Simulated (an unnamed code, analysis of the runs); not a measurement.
# Transmission past a defect: (2,2) C nanotube, divacancy of C and C, part 2 of 2

What does the defect do to the conductance?

unnamed code; DFT PBE, plane waves, PAW; relaxation of a wire's period (the session's first sound run).

So far. Step 3 (The perfect wire, box 9.5 × 9.5 Å): At the computed energy nearest the Fermi level there are 2 channels a spin. Step 4 (Relaxation of the scattering region): The largest force component on a free atom ends at 0.043 eV/Å, under the limit of 0.07.  2 atoms of the wire itself, hydrogen apart, moved by over 0.45 Å, up to 0.76 Å.

## (5) Transmission between the leads

This step: DFT PBE, plane waves, PAW; transmission of a junction in a wire (unnamed code).

The cell is now read as a scatterer between two semi-infinite leads, named by two sites one period apart. The scattering states in its self-consistent potential are matched to the leads' states at each energy. One point across is taken, as for a wire in vacuum.

input.yaml

```yaml
crystal:
  lattice:
    - [9.512, 0.0, 0.0]
    - [0.0, 9.512, 0.0]
    - [0.0, 0.0, 23.241208054]
  atoms:
    - { symbol: C, position: [0.623207161, 0.582076958, 0.0] }
    - { symbol: C, position: [0.634051142, 0.436873265, 0.0] }
    - { symbol: C, position: [0.417923042, 0.623207161, 0.055555556] }
    - { symbol: C, position: [0.563126735, 0.634051142, 0.055555556] }
    - { symbol: C, position: [0.436873265, 0.365948858, 0.055555556] }
    - { symbol: C, position: [0.582076958, 0.376792839, 0.055555556] }
    - { symbol: C, position: [0.365948858, 0.563126735, 0.0] }
    - { symbol: C, position: [0.376792839, 0.417923042, 0.0] }
[... 58 atom lines left out ...]
    - { symbol: C, position: [0.436873265, 0.365948858, 0.944444444] }
    - { symbol: C, position: [0.582076958, 0.376792839, 0.944444444] }
    - { symbol: C, position: [0.365948858, 0.563126735, 0.888888889] }
    - { symbol: C, position: [0.376792839, 0.417923042, 0.888888889] }
kpoints:
  mp_grid: { grid: [1, 1, 4] }
scf:
  occupations: { method: fermi_dirac, width: 0.05 }
hamiltonian:
  xc: pbe
output:
  transmission:
    e_range: [-1.5, 1.5]
    de: 0.05
    kmesh: [1, 1]
    reduced_basis: true
    leads: [[62, 0]]
  dos: { projected: true, e_range: [-4, 3] }
  write_potential: true
  write_density: true
  volumetric_format: npy
  elf: true
basis:
  ecutwfc: "340 eV"
```

Started as:

```bash
$ dft run input.yaml --threads 8 --pin off --max-ram 16384MiB --backend cpu --events-out ev --progress --plain --runs-dir out
```

Elapsed: 3.1 min, on 8 threads of Arm Neoverse V2, shared host; peak memory 5.6 GiB; 21 min of CPU time.

Numbers from this step:

| Quantity | Value |
| --- | --- |
| energy at zero smearing | -17484.4192 eV |
| transmission at the energy nearest the Fermi level, one spin | 0.5836 |
| step of the lead's Hamiltonian | 33.6 meV |

The transmission, one spin by energy, zero at the Fermi level:

energy (eV), transmission, one spin and a bar:
```
    -1.50       0.04 #
    -1.40       0.53 #############
    -1.35       0.01 
    -1.20       0.00 
    -1.05       0.03 #
    -0.95       0.11 ###
    -0.80       0.28 #######
    -0.65       0.45 ###########
    -0.50       0.66 #################
    -0.35       0.90 #######################
    -0.30       0.98 #########################
    -0.20       0.25 ######
    -0.05       0.68 #################
     0.00       0.58 ###############
     0.05       0.60 ###############
     0.20       0.11 ###
     0.35       0.98 #########################
     0.50       0.09 ##
     0.65       0.11 ###
     0.80       0.18 ####
     0.95       0.28 #######
     1.05       0.37 #########
     1.20       0.58 ###############
     1.35       0.90 #######################
     1.50       1.18 ##############################
```

Table of open channels of the lead, one spin by energy, zero at the Fermi level:

energy (eV), open channels of the lead, one spin and a bar from the least value:
```
    -1.50       1.00 
    -1.40       1.00 
    -1.30       1.00 
    -1.20       1.00 
    -1.10       1.00 
    -1.00       1.00 
    -0.90       1.00 
    -0.80       1.00 
    -0.65       1.00 
    -0.55       1.00 
    -0.45       1.00 
    -0.35       1.00 
    -0.25       2.00 ###############
    -0.15       2.00 ###############
    -0.05       2.00 ###############
     0.00       2.00 ###############
     0.05       2.00 ###############
     0.15       2.00 ###############
     0.25       2.00 ###############
     0.35       2.00 ###############
     0.45       2.00 ###############
     0.55       2.00 ###############
     0.65       2.00 ###############
     0.80       3.00 ##############################
     0.90       3.00 ##############################
     1.00       3.00 ##############################
     1.10       3.00 ##############################
     1.20       3.00 ##############################
     1.30       3.00 ##############################
     1.40       3.00 ##############################
     1.50       3.00 ##############################
```

Projected DOS an atom over height of the atomic layer and energy from the Fermi level.  broadened by a Gaussian of 0.15 eV, since few k-points sample the long cell.

Ten even steps from '_' (0.027 states/eV) to '@' (0.739 states/eV), each cell a mean:
```
::--....--------....--------....--::
::::..::----::::____::::----::..::::
::::======--....____....--======::::
::..--::::::............::::::--..::
::::..::__..::::****::::..__::..::::
----::--::::----####----::::--::----
--==----::..::::@@@@::::..::----==--
..........____..****..____..........
______....____::----::____....______
____________..--====--..____________
________....__==----==__....________
__________....%%****%%....__________
______..__::::**====**::::__..______
::::::..::::----....----::::..::::::
----::::--..==::....::==..--::::----
::::::--::..==::....::==..::--::::::
::..----..::==........==::..----..::
--====--::==--........--==::--====--
----::::--==--........--==--::::----
====--++**++::--::::--::++**++--====
****%%%%##**::==----==::**##%%%%****
++++****++++::--------::++++****++++
```
Columns: height of the atomic layer (Å) from 0 to 21.9; rows upwards: energy from the Fermi level (eV) from -3.98 to 1.47.

Valence density in the ca plane at fractional y = 0.361, with atoms of C within 0.2 Å of it. It is the smooth field of the valence electrons, not physical close to the nuclei.

Ten even steps from '0' (0.0 e/Å³) to '9' (2.0 e/Å³), each cell a mean:
```
00000000000000000000000000000000000000000000
00000000000000000000000000000000000000000000
00000000000000000000000000000000000000000000
00000000000000000000000000000000000000000000
00000000000000000000000000000000000000000000
00000000110000000000000000000000000000000000
00000013552100111100000000000000000000000000
22222236886433333222122211111222111122211112
43445689899976554566543345554334555433345543
43357897557987433588743347875334787533478753
21136873113685211379631126973112697311269741
20025852112574201269620025962101597210159731
31136873113786311379631136973112697411269841
53458885446888544688853458886435888643578864
55555665555555555566655556665555666555566655
34432222332212333222233432223343222234322223
11110000110000111000011110001111000111100001
00000000000000000000000000000000000000000000
00000000000000000000000000000000000000000000
00000000000000000000000000000000000000000000
00000000000000000000000000000000000000000000
00000000000000000000000000000000000000000000
00000000000000000000000000000000000000000000
00000000000000000000000000000000000000000000
```
Columns run along c (16.0 Å, from fractional 0.31 to 1.00 of the cell), rows up along a (9.5 Å). Atoms in or near the plane, at fractional coordinates: C at (0.39, 0.44), C at (0.39, 0.59), C at (0.44, 0.66), C at (0.50, 0.44), C at (0.50, 0.60), C at (0.61, 0.44), C at (0.61, 0.58), C at (0.72, 0.44), C at (0.72, 0.58), C at (0.83, 0.44), C at (0.83, 0.58), C at (0.94, 0.44), C at (0.94, 0.58).

ELF in the ca plane at fractional y = 0.361, with atoms of C within 0.2 Å of it. It is the smooth field of the valence electrons, not physical close to the nuclei.

Values, 13 rows by 16 columns, each cell a mean:
```
0.00 0.00 0.03 0.06 0.00 0.00 0.00 0.00 0.00 0.00 0.00 0.00 0.00 0.00 0.00 0.00
0.02 0.00 0.25 0.46 0.03 0.05 0.04 0.00 0.02 0.00 0.02 0.02 0.00 0.03 0.01 0.02
0.21 0.04 0.47 0.76 0.09 0.30 0.19 0.05 0.18 0.03 0.15 0.13 0.04 0.21 0.04 0.12
0.57 0.33 0.60 0.75 0.34 0.66 0.45 0.34 0.52 0.28 0.47 0.44 0.30 0.53 0.31 0.42
0.73 0.71 0.71 0.53 0.60 0.76 0.77 0.72 0.71 0.68 0.74 0.75 0.69 0.70 0.69 0.75
0.44 0.54 0.55 0.49 0.51 0.44 0.55 0.50 0.42 0.47 0.49 0.51 0.48 0.41 0.49 0.52
0.24 0.52 0.54 0.27 0.65 0.31 0.49 0.58 0.21 0.65 0.36 0.40 0.63 0.20 0.61 0.44
0.70 0.67 0.64 0.69 0.53 0.71 0.69 0.62 0.70 0.53 0.73 0.73 0.55 0.69 0.57 0.73
0.73 0.64 0.60 0.70 0.53 0.72 0.62 0.61 0.71 0.55 0.70 0.69 0.56 0.71 0.58 0.68
0.54 0.28 0.21 0.46 0.12 0.53 0.26 0.19 0.52 0.12 0.41 0.37 0.14 0.55 0.16 0.34
0.20 0.07 0.04 0.12 0.01 0.16 0.07 0.04 0.18 0.02 0.14 0.12 0.03 0.21 0.03 0.11
0.02 0.01 0.00 0.01 0.00 0.01 0.01 0.00 0.02 0.00 0.02 0.01 0.00 0.02 0.00 0.01
0.00 0.00 0.00 0.00 0.00 0.00 0.00 0.00 0.00 0.00 0.00 0.00 0.00 0.00 0.00 0.00
```
Columns run along c (16.0 Å, from fractional 0.31 to 1.00 of the cell), rows up along a (9.5 Å). Atoms in or near the plane, at fractional coordinates: C at (0.39, 0.44), C at (0.39, 0.59), C at (0.44, 0.66), C at (0.50, 0.44), C at (0.50, 0.60), C at (0.61, 0.44), C at (0.61, 0.58), C at (0.72, 0.44), C at (0.72, 0.58), C at (0.83, 0.44), C at (0.83, 0.58), C at (0.94, 0.44), C at (0.94, 0.58).

Electrostatic potential energy in the ca plane at fractional y = 0.361, with atoms of C within 0.2 Å of it. With pseudopotentials it is smooth inside the atoms' cores, unlike the true potential.

Ten even steps from '0' (-60 eV) to '9' (4 eV), each cell a mean:
```
99999999999999999999999999999999999999999999
99999999999999999999999999999999999999999999
99999999999999999999999999999999999999999999
99999999999999999999999999999999999999999999
99999999999999999999999999999999999999999999
99999999999999999999999999999999999999999999
99999998558999999999999999999999999999999999
88888884005778877888898889889888988988898898
87775244004214766753587786458778645777864577
77771016665002777710178872016887201688730068
88884137887425888730378883027888402788840268
89987578998757899865789987568998756899875689
88873027887203788720378883027888302788840268
77771016776102777610177771016777200677720057
75575357657646755753575475357547635754763475
86688888778989867888886688888668888866788886
98899999999999999999998899999889999988999998
99999999999999999999999999999999999999999999
99999999999999999999999999999999999999999999
99999999999999999999999999999999999999999999
99999999999999999999999999999999999999999999
99999999999999999999999999999999999999999999
99999999999999999999999999999999999999999999
99999999999999999999999999999999999999999999
```
Columns run along c (16.0 Å, from fractional 0.31 to 1.00 of the cell; values clipped at the 3rd and 97th percentile), rows up along a (9.5 Å). Atoms in or near the plane, at fractional coordinates: C at (0.39, 0.44), C at (0.39, 0.59), C at (0.44, 0.66), C at (0.50, 0.44), C at (0.50, 0.60), C at (0.61, 0.44), C at (0.61, 0.58), C at (0.72, 0.44), C at (0.72, 0.58), C at (0.83, 0.44), C at (0.83, 0.58), C at (0.94, 0.44), C at (0.94, 0.58).

The transmission at the computed energy nearest the Fermi level is 0.584, with 2 channels a spin open in the lead. The lead's Hamiltonian steps by 33.6 meV, which the program calls too much for a lead.

## (6) Conductance and thermopower from T(E)

This step: Landauer integrals over the computed T(E), interpolated linearly between its energies (analysis of the runs above).

Conductance and thermopower are moments of T(E) over the thermal window; sliding the window along E stands for a gate that leaves T(E) rigid.

Numbers from this step:

* conductance at 300 K, interpolated from T(E): 0.5832 G₀
* thermopower at 300 K: 14.12 μV/K
* Lorenz number over L0: 0.7966

T(E) held rigid; rough near sharp steps of T(E). Conductance at 300 K against shift of the leads' level:

```
shift of the leads' level (eV)  conductance at 300 K (G₀)
                        -1.150                    0.00769
                        -1.050                     0.0398
                        -0.950                      0.112
                        -0.800                      0.287
                        -0.700                      0.393
                        -0.600                      0.521
                        -0.500                      0.660
                        -0.400                      0.811
                        -0.250                      0.713
                        -0.150                      0.397
                        -0.050                      0.599
                         0.050                      0.481
                         0.150                      0.166
                         0.250                      0.197
                         0.400                      0.336
                         0.500                      0.103
                         0.600                      0.101
                         0.700                      0.127
                         0.800                      0.181
                         0.950                      0.281
                         1.050                      0.375
                         1.150                      0.506
```

T(E) held rigid; rough near sharp steps of T(E). Table of thermopower at 300 K by shift of the leads' level:

shift of the leads' level (eV), thermopower at 300 K (μV/K) and a bar from the least value:
```
   -1.150        -77 ###
   -1.050        -98 
   -1.000        -74 ####
   -0.900        -56 ######
   -0.850        -36 #########
   -0.750        -24 ###########
   -0.650        -21 ############
   -0.600        -19 ############
   -0.500        -16 ############
   -0.450        -15 #############
   -0.350         -6 ##############
   -0.300         13 #################
   -0.200         53 #######################
   -0.100        -30 ##########
   -0.050         -8 ##############
    0.050         45 ######################
    0.100         81 ###########################
    0.200        -15 #############
    0.300        -70 ####
    0.350          7 ################
    0.450        100 ##############################
    0.500         41 #####################
    0.600        -10 #############
    0.650        -17 ############
    0.750        -26 ###########
    0.850        -22 ############
    0.900        -21 ############
    1.000        -21 ############
    1.050        -22 ############
    1.150        -22 ###########
```

The two levels move by half the bias each and T(E) is held rigid. Current from the zero-bias T(E) against bias:

```
bias (V)  current from the zero-bias T(E) (μA)
   0.000                                     0
   0.100                                  4.41
   0.200                                  8.10
   0.300                                  10.7
   0.400                                  12.8
   0.500                                  15.7
   0.600                                  19.9
   0.700                                  25.2
   0.800                                  30.2
   0.900                                  34.1
   1.000                                  37.3
   1.100                                  40.1
   1.200                                  42.6
   1.300                                  44.9
   1.400                                  47.0
   1.500                                  48.9
   1.600                                  50.8
   1.700                                  52.6
   1.800                                  54.2
   1.900                                  55.8
   2.000                                  57.3
```

By hand, Mott's formula: S = −(π²k²T/3e) d ln T/dE, and π²k²T/3e = 7.33 μV/K × eV at 300 K. The computed T is 0.682 at -0.050 eV and 0.604 at +0.050 eV, so d ln T/dE ≈ -1.21 per eV and S ≈ 8.84 μV/K, against 14.1 from the integrals. The two differ since ln T is not straight over the thermal window.

The thermopower is 14.1 μV/K. The Lorenz ratio is 0.80, where the Wiedemann-Franz law gives 1. Moving the level by up to 0.1 eV either way gives -30 to 81 μV/K.

## (7) The perfect wire

This step: DFT PBE, plane waves, PAW; channels and complex bands of a perfect wire; changed: crystal.lattice = [[6.6584, -0.0, 0.0], [-0.0, 6.6584, 0.0], [0.0, 0.0, 1.80764952]], scf.max_iter = 80 (unnamed code).

System of this step: (2,2) C nanotube. The cell holds 8 atoms: 8 C. Its edges and angles: a = 6.658 Å, b = 6.658 Å, c = 1.808 Å, α = 90.0°, β = 90.0°, γ = 90.0°. Vacuum lies along a and b. The structure's axis is c.

The input of the run on the perfect lead is made doubtful on purpose.

input.yaml

```yaml
crystal:
  lattice:
    - [6.6584, 0.0, 0.0]
    - [0.0, 6.6584, 0.0]
    - [0.0, 0.0, 1.80764952]
  atoms:
    - { symbol: C, position: [0.623207161, 0.582076958, 0.0] }
    - { symbol: C, position: [0.634051142, 0.436873265, 0.0] }
    - { symbol: C, position: [0.417923042, 0.623207161, 0.5] }
    - { symbol: C, position: [0.563126735, 0.634051142, 0.5] }
    - { symbol: C, position: [0.436873265, 0.365948858, 0.5] }
    - { symbol: C, position: [0.582076958, 0.376792839, 0.5] }
    - { symbol: C, position: [0.365948858, 0.563126735, 0.0] }
    - { symbol: C, position: [0.376792839, 0.417923042, 0.0] }
kpoints:
  mp_grid: { grid: [1, 1, 31] }
scf:
  occupations: { method: fermi_dirac, width: 0.05 }
  max_iter: 80
hamiltonian:
  xc: pbe
output:
  transmission:
    e_range: [-1.5, 1.5]
    de: 0.05
    kmesh: [1, 1]
    reduced_basis: true
    leads: [[0, 0]]
basis:
  ecutwfc: "340 eV"
```

Elapsed: 9.5 s, on 8 threads; peak memory 1.7 GiB; 72 s of CPU time.

Residual by cycle:

cycle, log10 residual and a bar from the least value:
```
        1        0.9 ##############################
        2        0.4 ############################
        3       -0.3 ##########################
        4       -1.8 #####################
        5       -3.3 ################
        6       -3.8 ###############
        7       -4.7 ############
        8       -5.9 ########
        9       -8.2
```

The run finished. A setting was moved off its sound value on purpose, so it serves as a test and not as the result.

The fault put into the input: a lattice far too small (crystal.lattice).

The two runs compared:

```
                                                quantity  this run  sound run  difference
                            energy at zero smearing (eV)   -1891.9    -1998.7         107
channels at the energy nearest the Fermi level, one spin         0          2          -2
                                           band gap (eV)     0.764          0       0.764
```

The two runs differ clearly in the channels at the energy nearest the Fermi level, one spin: 0 against 2.

## (8) Outcome

* conductance, divacancy of C and C: 0.583 G₀
* thermopower, divacancy of C and C: 14.1 μV/K

**Reading.** Summed over the computed window, 21 % of the lead's open channels pass the defect; the conductance at 300 K is 0.583 G₀. The energy step of 0.05 eV was too wide for the program's own thermal average, so the values at 300 K come from a linear interpolation of T(E) and are rough where T(E) is steep. Transport is coherent and elastic here: the atoms are frozen, so scattering by vibrations plays no part. With divacancy of C and C several atoms of the wire itself moved far in the relaxation, so the changed stretch between the held leads may scatter as well as the defect. The free region is short: held atoms still bear up to 1.0 eV/Å after a relaxation. In 1 run the program finds the step of the lead's Hamiltonian too large, so longer leads may change the transmission. A cutoff under the files' recommended one was taken to save time; its effect on T(E) was not tested here.

[Logs are printed without paths, hosts, clocks, repeated set-up lines and the standing remarks that a program may print on its own settings, such as how far it seeks lower states.]

[Hosts, paths, dates, database ids (printed as entryN), source tags and the programs' standing remarks are cut or masked in the printed files.]
